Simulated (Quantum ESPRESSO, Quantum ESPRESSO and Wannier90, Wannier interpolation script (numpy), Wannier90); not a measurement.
**W: intrinsic spin Hall effect**

Aim: the intrinsic spin Hall conductivity of W and its change with filling.

Calculated with Quantum ESPRESSO and Wannier90; PBE, plane waves, spinors with spin–orbit coupling; Wannier interpolation.

### 1. The structure

The structure is cubic, space group Pm-3n (No. 223). The conventional cell has a = 5.057 Å, b = 5.057 Å, c = 5.057 Å, α = 90.00°, β = 90.00°, γ = 90.00°. W has 12 W at 2.83 Å nearest. Nearest to W lie 6 W at 2.53 to 2.83 Å. A15 cell at 1.02 of the volume of the bcc metal.

A15 cell at 1.02 of the volume of the bcc metal.

 This is not the structure that the element takes at ambient conditions.

### 2. Self-consistent run

Without spin–orbit coupling the spin Hall conductivity of a non-magnetic crystal vanishes, so the run uses two-component states. It also sets the energy scale for the windows of the Wannier step.

scf.in

```
&control
  calculation = 'scf', prefix = 'w', outdir = './tmp', pseudo_dir = './pseudo'
/
&system
  ibrav = 0, nat = 8, ntyp = 1
  ecutwfc = 56
  occupations = 'smearing', smearing = 'fd', degauss = 0.003675
  nbnd = 211
  noncolin = .true., lspinorb = .true.
/
&electrons
  conv_thr = 1e-09, mixing_beta = 0.4, mixing_mode = 'plain', electron_maxstep = 100
/
CELL_PARAMETERS angstrom
 5.05715745 0.00000000 0.00000000
 0.00000000 5.05715745 0.00000000
 0.00000000 0.00000000 5.05715745
ATOMIC_SPECIES
 W 1.0 W.upf
ATOMIC_POSITIONS crystal
 W 0.00000000 0.00000000 0.00000000
 W 0.50000000 0.50000000 0.50000000
 W 0.25000000 0.00000000 0.50000000
 W 0.75000000 0.00000000 0.50000000
 W 0.50000000 0.25000000 0.00000000
 W 0.50000000 0.75000000 0.00000000
 W 0.00000000 0.50000000 0.25000000
 W 0.00000000 0.50000000 0.75000000
K_POINTS automatic
 4 4 4 0 0 0
```

The run is started by

```
$ OMP_NUM_THREADS=1 mpirun -n 8 pw.x -nk 8 -in scf.in > scf.out
```

The program printed:

```text
[excerpt: banner, timings and solver notes left out]
Program PWSCF v.7.5 starts
     bravais-lattice index     =            0
     lattice parameter (alat)  =       9.5566  a.u.
     unit-cell volume          =     872.8026 (a.u.)^3
     number of atoms/cell      =            8
     number of atomic types    =            1
     number of electrons       =       112.00
     number of Kohn-Sham states=          211
     kinetic-energy cutoff     =      56.0000  Ry
     charge density cutoff     =     224.0000  Ry
     scf convergence threshold =      1.0E-09
     mixing beta               =       0.4000
     number of iterations used =            8  plain     mixing
     Exchange-correlation= PBE
                           (   1   4   3   4   0   0   0)
     Non magnetic calculation with spin-orbit
     celldm(1)=   9.556643  celldm(2)=   0.000000  celldm(3)=   0.000000
     celldm(4)=   0.000000  celldm(5)=   0.000000  celldm(6)=   0.000000
     crystal axes: (cart. coord. in units of alat)
               a(1) = (   1.000000   0.000000   0.000000 )
               a(2) = (   0.000000   1.000000   0.000000 )
               a(3) = (   0.000000   0.000000   1.000000 )
     reciprocal axes: (cart. coord. in units 2 pi/alat)
               b(1) = (  1.000000  0.000000  0.000000 )
               b(2) = (  0.000000  1.000000  0.000000 )
               b(3) = (  0.000000  0.000000  1.000000 )
     PseudoPot. # 1 for W  read from file:
     ./pseudo/W.upf
     Pseudo is Norm-conserving + core correction, Zval = 14.0
     Generated using ONCVPSP code by D. R. Hamann
     atomic species   valence    mass     pseudopotential
     W                14.00     1.00000     W ( 1.00)
     48 Sym. Ops., with inversion, found (24 have fractional translation)
   Cartesian axes
     site n.     atom                  positions (alat units)
         1        W      tau(   1) = (   0.0000000   0.0000000   0.0000000  )
         2        W      tau(   2) = (   0.5000000   0.5000000   0.5000000  )
         3        W      tau(   3) = (   0.2500000   0.0000000   0.5000000  )
         4        W      tau(   4) = (   0.7500000   0.0000000   0.5000000  )
         5        W      tau(   5) = (   0.5000000   0.2500000   0.0000000  )
         6        W      tau(   6) = (   0.5000000   0.7500000   0.0000000  )
         7        W      tau(   7) = (   0.0000000   0.5000000   0.2500000  )
         8        W      tau(   8) = (   0.0000000   0.5000000   0.7500000  )
     number of k points=    10  Fermi-Dirac smearing, width (Ry)=  0.0037
                       cart. coord. in units 2pi/alat
        k(    1) = (   0.0000000   0.0000000   0.0000000), wk =   0.0156250
[... cut ...]
   -13.7336 -13.7336 -13.7336 -13.7336 -13.6783 -13.6783 -13.6783 -13.6783
   -13.4605 -13.4605 -13.4605 -13.4605 -13.4605 -13.4605 -13.4605 -13.4605
   -13.1150 -13.1150 -13.1150 -13.1150 -13.1150 -13.1150 -13.1150 -13.1150
    16.7118  16.7118  16.7118  16.7118  16.7118  16.7118  16.7118  16.7118
    16.7567  16.7567  16.7567  16.7567  17.2639  17.2639  17.2639  17.2639
    18.5432  18.5432  18.5432  18.5432  18.5432  18.5432  18.5432  18.5432
    19.3506  19.3506  19.3506  19.3506  19.4265  19.4265  19.4265  19.4265
    19.4265  19.4265  19.4265  19.4265  20.3861  20.3861  20.3861  20.3861
    20.4067  20.4067  20.4067  20.4067  20.4067  20.4067  20.4067  20.4067
    23.0568  23.0568  23.0568  23.0568  23.0568  23.0568  23.0568  23.0568
    23.5181  23.5181  23.5181  23.5181  24.5273  24.5273  24.5273  24.5273
    25.0515  25.0515  25.0515  25.0515  25.0515  25.0515  25.0515  25.0515
    25.6627  25.6627  25.6627  25.6627  25.8075  25.8075  25.8075  25.8075
    25.8075  25.8075  25.8075  25.8075  26.3727  26.3727  26.3727  26.3727
    26.3727  26.3727  26.3727  26.3727  26.6093  26.6093  26.6093  26.6093
    33.6433  33.6433  33.6433  33.6433  34.2206  34.2206  34.2206  34.2206
    34.2206  34.2206  34.2206  34.2206  34.3147  34.3147  34.3147  34.3147
    37.3823  37.3823  37.3823  37.3823  38.2764  38.2764  38.2764  38.2764
    38.2764  38.2764  38.2764  38.2764  38.8392  38.8392  38.8392  38.8392
    38.8392  38.8392  38.8392  38.8392  39.0666  39.0666  39.0666  39.0666
    39.5243  39.5243  39.5243  39.5243  39.5243  39.5243  39.5243  39.5243
    41.1203  41.1203  41.1203
     the Fermi energy is    21.9587 ev
!    total energy              =   -1215.96520161 Ry
     estimated scf accuracy    <          9.0E-10 Ry
     smearing contrib. (-TS)   =      -0.00127183 Ry
     internal energy E=F+TS    =   -1215.96392978 Ry
     The total energy is F=E-TS. E is the sum of the following terms:
     one-electron contribution =    -137.19036919 Ry
     hartree contribution      =     132.84234568 Ry
     xc contribution           =    -265.98118211 Ry
     ewald contribution        =    -945.63472416 Ry
     convergence has been achieved in   9 iterations
     XML data file, charge density, pseudopotentials, collected wavefunctions
     Called by init_run:
     Called by electrons:
     Called by c_bands:
     Called by *egterg:
     Called by h_psi:
                                        0.00s GPU  (     108 calls)
     General routines
     Parallel routines
=------------------------------------------------------------------------------=
   JOB DONE.
=------------------------------------------------------------------------------=
=------------------------------------------------------------------------------=
   JOB DONE.
=------------------------------------------------------------------------------=
```

Run time: 3.1 min. Hardware: 8 MPI ranks of Arm Neoverse V1, shared host; 25 min of CPU time.

This step gave:

| Quantity | Value |
| --- | --- |
| Fermi energy | 21.96 eV |

The run, held to time reversal, converged; its Fermi energy lies at 21.96 eV on this program's zero.

### 3. States along a path

A path that lies mostly off the mesh serves as the test of the interpolation.

bands.in

```
&control
  calculation = 'bands', prefix = 'w', outdir = './tmp', pseudo_dir = './pseudo', verbosity = 'low'
/
&system
  ibrav = 0, nat = 8, ntyp = 1
  ecutwfc = 56
  occupations = 'smearing', smearing = 'fd', degauss = 0.003675
  nbnd = 211
  noncolin = .true., lspinorb = .true.
/
&electrons
  conv_thr = 1e-09, mixing_beta = 0.4, mixing_mode = 'plain', electron_maxstep = 100, diago_full_acc = .true.
/
CELL_PARAMETERS angstrom
 5.05715745 0.00000000 0.00000000
 0.00000000 5.05715745 0.00000000
 0.00000000 0.00000000 5.05715745
ATOMIC_SPECIES
 W 1.0 W.upf
ATOMIC_POSITIONS crystal
 W 0.00000000 0.00000000 0.00000000
 W 0.50000000 0.50000000 0.50000000
 W 0.25000000 0.00000000 0.50000000
 W 0.75000000 0.00000000 0.50000000
 W 0.50000000 0.25000000 0.00000000
 W 0.50000000 0.75000000 0.00000000
 W 0.00000000 0.50000000 0.25000000
 W 0.00000000 0.50000000 0.75000000
K_POINTS crystal_b
6
 0.00000000 0.00000000 0.00000000 10
 0.00000000 0.50000000 0.00000000 10
 0.50000000 0.50000000 0.00000000 10
 0.00000000 0.00000000 0.00000000 10
 0.50000000 0.50000000 0.50000000 10
 0.00000000 0.50000000 0.00000000 10
```

The run is started by

```
$ OMP_NUM_THREADS=1 mpirun -n 8 pw.x -nk 8 -in bands.in > bands.out
```

The program printed:

```text
[excerpt: banner, timings and solver notes left out]
[banner, memory and clock lines left out]
     bravais-lattice index     =            0
     lattice parameter (alat)  =       9.5566  a.u.
     unit-cell volume          =     872.8026 (a.u.)^3
     number of atoms/cell      =            8
     number of atomic types    =            1
     number of electrons       =       112.00
     number of Kohn-Sham states=          211
     kinetic-energy cutoff     =      56.0000  Ry
     charge density cutoff     =     224.0000  Ry
     Exchange-correlation= PBE
[...]
30.8919  30.8919  30.8919  30.8919  32.8256  32.8256  32.8256  32.8256
    34.1996  34.1996  34.1996  34.1996  34.8827  34.8827  34.8827  34.8827
    35.0616  35.0616  35.0616  35.0616  35.6981  35.6981  35.6981  35.6981
    36.2109  36.2109  36.2109  36.2109  36.7953  36.7953  36.7953  36.7953
    38.1412  38.1412  38.1412  38.1412  39.9664  39.9664  39.9664  39.9664
    40.0911  40.0911  40.0911  40.0911  40.5509  40.5509  40.5509  40.5509
    41.6562  41.6562  41.6562
     XML data file, pseudopotentials, collected wavefunctions
                                        0.00s GPU  (     411 calls)
                                        0.00s GPU  (     411 calls)
```

It took 13 min on 8 MPI ranks; 1.7 h of CPU time.

### 4. States on the Wannier mesh

This interface needs every point of a uniform mesh, without symmetry, and many empty states for the outer window.

nscf.in

```
&control
  calculation = 'nscf', prefix = 'w', outdir = './tmp', pseudo_dir = './pseudo', verbosity = 'low'
/
&system
  ibrav = 0, nat = 8, ntyp = 1
  ecutwfc = 56
  occupations = 'smearing', smearing = 'fd', degauss = 0.003675
  nbnd = 354
  noncolin = .true., lspinorb = .true.
  nosym = .true., noinv = .true.
/
&electrons
  conv_thr = 1e-09, mixing_beta = 0.4, mixing_mode = 'plain', electron_maxstep = 100, diago_full_acc = .true.
/
CELL_PARAMETERS angstrom
 5.05715745 0.00000000 0.00000000
 0.00000000 5.05715745 0.00000000
 0.00000000 0.00000000 5.05715745
ATOMIC_SPECIES
 W 1.0 W.upf
ATOMIC_POSITIONS crystal
 W 0.00000000 0.00000000 0.00000000
 W 0.50000000 0.50000000 0.50000000
 W 0.25000000 0.00000000 0.50000000
 W 0.75000000 0.00000000 0.50000000
 W 0.50000000 0.25000000 0.00000000
 W 0.50000000 0.75000000 0.00000000
 W 0.00000000 0.50000000 0.25000000
 W 0.00000000 0.50000000 0.75000000
K_POINTS crystal
27
 0.0000000000 0.0000000000 0.0000000000 0.03703704
 0.0000000000 0.0000000000 0.3333333333 0.03703704
 0.0000000000 0.0000000000 0.6666666667 0.03703704
 ... (the rest of the uniform mesh)
```

The run is started by

```
$ OMP_NUM_THREADS=1 mpirun -n 8 pw.x -nk 8 -in nscf.in > nscf.out
```

The program printed:

```text
[excerpt: banner, timings and solver notes left out]
[banner, memory and clock lines left out]
     bravais-lattice index     =            0
     lattice parameter (alat)  =       9.5566  a.u.
     unit-cell volume          =     872.8026 (a.u.)^3
     number of atoms/cell      =            8
     number of atomic types    =            1
     number of electrons       =       112.00
     number of Kohn-Sham states=          354
     kinetic-energy cutoff     =      56.0000  Ry
     charge density cutoff     =     224.0000  Ry
[...]
59.9776  59.9776  60.0121  60.0121  60.8771  60.8771  61.0876  61.0876
    61.2446  61.2446  61.5579  61.5579  61.6052  61.6052  61.7763  61.7763
    62.0287  62.0287  62.1506  62.1506  62.2114  62.2114  62.7529  62.7529
    62.9710  62.9710  63.0647  63.0647  64.0334  64.0334  64.0729  64.0729
    64.7084  64.7084
     the Fermi energy is    21.6891 ev
     (compare with:    21.9587 eV, computed in scf)
     XML data file, pseudopotentials, collected wavefunctions
                                        0.00s GPU  (     309 calls)
                                        0.00s GPU  (     309 calls)
```

It took 18 min on 8 MPI ranks.

### 5. Overlaps, projections and spin matrices

Overlaps between neighbouring points give spreads and the position operator; the spin matrices serve the spin current.

pw2wan.in

```
&inputpp
  outdir = './tmp', prefix = 'w', seedname = 'w'
  write_mmn = .true., write_amn = .true., write_spn = .true., spn_formatted = .true.
/
```

The run is started by

```
$ OMP_NUM_THREADS=1 mpirun -n 8 pw2wannier90.x -in pw2wan.in > pw2wannier90.out
```

The program printed:

```text
[excerpt: banner, timings and solver notes left out]
[banner, memory and clock lines left out]
     Reading nscf_save data
     ./tmp/w.save/
     IMPORTANT: XC functional enforced from input :
     Exchange-correlation= PBE
                           (   1   4   3   4   0   0   0)
     Any further DFT definition will be discarded
     Please, verify this is what you really want
     Reading collected, re-writing distributed wavefunctions
      Spin CASE ( non-collinear )
  Wannier mode is: standalone
  -----------------
  *** Reading nnkp
  -----------------
[...]
0.000000    0.000000    0.000000  1  1  1    1.000000
[... cut ...]
  *** Compute  A projections
  Number of local k points =       27
  AMN calculated
  ---------------
  *** Compute  M
  ---------------
  Number of local k points =       27
  MMN calculated
  ------------------
  *** Compute  Spin
  ------------------
  Number of local k points =       27
  SPIN calculated
  *** Orbital terms are not computed
  *** SHC terms are not computed
  ----------------
  *** Write bands
  ----------------
  *** Plot info is not printed
  *** Parity info is not printed
  ------------
  *** Stop pp
  ------------
     Internal routines:
     Internal routines:
```

Elapsed: 75 s, on 8 MPI ranks.

### 6. Wannier90

The subspace is chosen for smoothness across the zone with the frozen states kept; with no localisation steps the functions are the projections of the trial orbitals on that subspace.

w.win

```
num_wann = 144
num_bands = 290
exclude_bands = 1-64
dis_win_max = 64.02
dis_froz_max = 23.96
dis_num_iter = 100
dis_conv_tol = 1e-7
dis_mix_ratio = 0.8
num_iter = 0
conv_tol = 1e-6
conv_window = 4
num_print_cycles = 50
guiding_centres = true
spinors = true
spn_formatted = true
write_u_matrices = true
begin projections
f=0.000000,0.000000,0.000000:s;p;d
f=0.500000,0.500000,0.500000:s;p;d
f=0.250000,0.000000,0.500000:s;p;d
f=0.750000,0.000000,0.500000:s;p;d
f=0.500000,0.250000,0.000000:s;p;d
f=0.500000,0.750000,0.000000:s;p;d
f=0.000000,0.500000,0.250000:s;p;d
f=0.000000,0.500000,0.750000:s;p;d
end projections
begin unit_cell_cart
ang
 5.05715745 0.00000000 0.00000000
 0.00000000 5.05715745 0.00000000
 0.00000000 0.00000000 5.05715745
end unit_cell_cart
begin atoms_frac
W 0.00000000 0.00000000 0.00000000
W 0.50000000 0.50000000 0.50000000
W 0.25000000 0.00000000 0.50000000
W 0.75000000 0.00000000 0.50000000
W 0.50000000 0.25000000 0.00000000
W 0.50000000 0.75000000 0.00000000
W 0.00000000 0.50000000 0.25000000
W 0.00000000 0.50000000 0.75000000
end atoms_frac
mp_grid = 3 3 3
begin kpoints
 0.0000000000 0.0000000000 0.0000000000
 0.0000000000 0.0000000000 0.3333333333
 0.0000000000 0.0000000000 0.6666666667
 ... (the rest of the uniform mesh)
end kpoints
```

The run is started by

```
$ OMP_NUM_THREADS=1 mpirun -n 8 wannier90.x w > wannier90.out
```

The program printed:

```text
[excerpt: banners, tables of k-points and intermediate centres left out]
                                    SYSTEM
                                    ------
                              Lattice Vectors (Ang)
                    a_1     5.057157   0.000000   0.000000
                    a_2     0.000000   5.057157   0.000000
                    a_3     0.000000   0.000000   5.057157
                   Unit Cell Volume:     129.33600  (Ang^3)
                        Reciprocal-Space Vectors (Ang^-1)
                    b_1     1.242434   0.000000   0.000000
                    b_2     0.000000   1.242434   0.000000
                    b_3     0.000000   0.000000   1.242434
 *----------------------------------------------------------------------------*
 |   Site       Fractional Coordinate          Cartesian Coordinate (Ang)     |
 +----------------------------------------------------------------------------+
 | w    1   0.00000   0.00000   0.00000   |    0.00000   0.00000   0.00000    |
 | w    2   0.50000   0.50000   0.50000   |    2.52858   2.52858   2.52858    |
 | w    3   0.25000   0.00000   0.50000   |    1.26429   0.00000   2.52858    |
 | w    4   0.75000   0.00000   0.50000   |    3.79287   0.00000   2.52858    |
 | w    5   0.50000   0.25000   0.00000   |    2.52858   1.26429   0.00000    |
[... cut ...]
  WF centre and spread  126  ( -0.000000,  2.528579,  1.264289 )     1.13214028
  WF centre and spread  127  ( -0.000000,  2.528579,  3.792868 )     2.11461923
  WF centre and spread  128  ( -0.000000,  2.528579,  3.792868 )     2.11461923
  WF centre and spread  129  ( -0.000000,  2.528579,  3.792868 )     2.48367719
  WF centre and spread  130  ( -0.000000,  2.528579,  3.792868 )     2.48367719
  WF centre and spread  131  (  0.000000,  2.528579,  3.971351 )     2.22474016
  WF centre and spread  132  ( -0.000000,  2.528579,  3.971351 )     2.22474016
  WF centre and spread  133  ( -0.000000,  2.528579,  3.614385 )     2.22474020
  WF centre and spread  134  ( -0.000000,  2.528579,  3.614385 )     2.22474020
  WF centre and spread  135  (  0.000000,  2.528579,  3.792868 )     0.94731205
  WF centre and spread  136  ( -0.000000,  2.528579,  3.792868 )     0.94731205
  WF centre and spread  137  (  0.000000,  2.528579,  3.770806 )     1.12343125
  WF centre and spread  138  (  0.000000,  2.528579,  3.770806 )     1.12343125
  WF centre and spread  139  ( -0.000000,  2.528579,  3.814930 )     1.12343125
  WF centre and spread  140  (  0.000000,  2.528579,  3.814930 )     1.12343125
  WF centre and spread  141  (  0.000000,  2.528579,  3.792868 )     0.98618133
  WF centre and spread  142  (  0.000000,  2.528579,  3.792868 )     0.98618133
  WF centre and spread  143  ( -0.000000,  2.528579,  3.792868 )     1.13214027
  WF centre and spread  144  (  0.000000,  2.528579,  3.792868 )     1.13214028
  Sum of centres and spreads (227.572085,227.572085,227.572085 )   233.52876735
         Spreads (Ang^2)       Omega I      =   135.092410798
        ================       Omega D      =     0.005883930
                               Omega OD     =    98.430473004
    Final Spread (Ang^2)       Omega Total  =   233.528767732
 Writing checkpoint file w.chk... done
 *---------------------------------------------------------------------------*
 |                               PLOTTING                                    |
 *---------------------------------------------------------------------------*
 *===========================================================================*
 *===========================================================================*
 All done: wannier90 exiting
```

Wannier90's subspace iteration was stopped at its cap, which is common practice; the check of the interpolation is the first test of the model.

Read from the output:

```yaml
gauge_invariant_spread: 135.1 Å²
diagonal_spread: 0.005884 Å²
off_diagonal_spread: 98.43 Å²
total_spread: 233.5 Å²
```

(Continued in part 2 of 2.)

[Logs and program files are shortened in this print: banners, set-up blocks, solver, clock and traceback lines can be left out without a mark of their own.]

[Logs are printed without paths, hosts, clocks, repeated set-up lines and the standing remarks that a program may print on its own settings, such as how far it seeks lower states.]

[Hosts, paths, dates, database ids (printed as entryN), source tags and the programs' standing remarks are cut or masked in the printed files.]

[Where a cell is said to come from a database of computed structures, the database is the Materials Project.]

[Lattice constants of own cells that a recipe calls measured were typed without a cited source.]
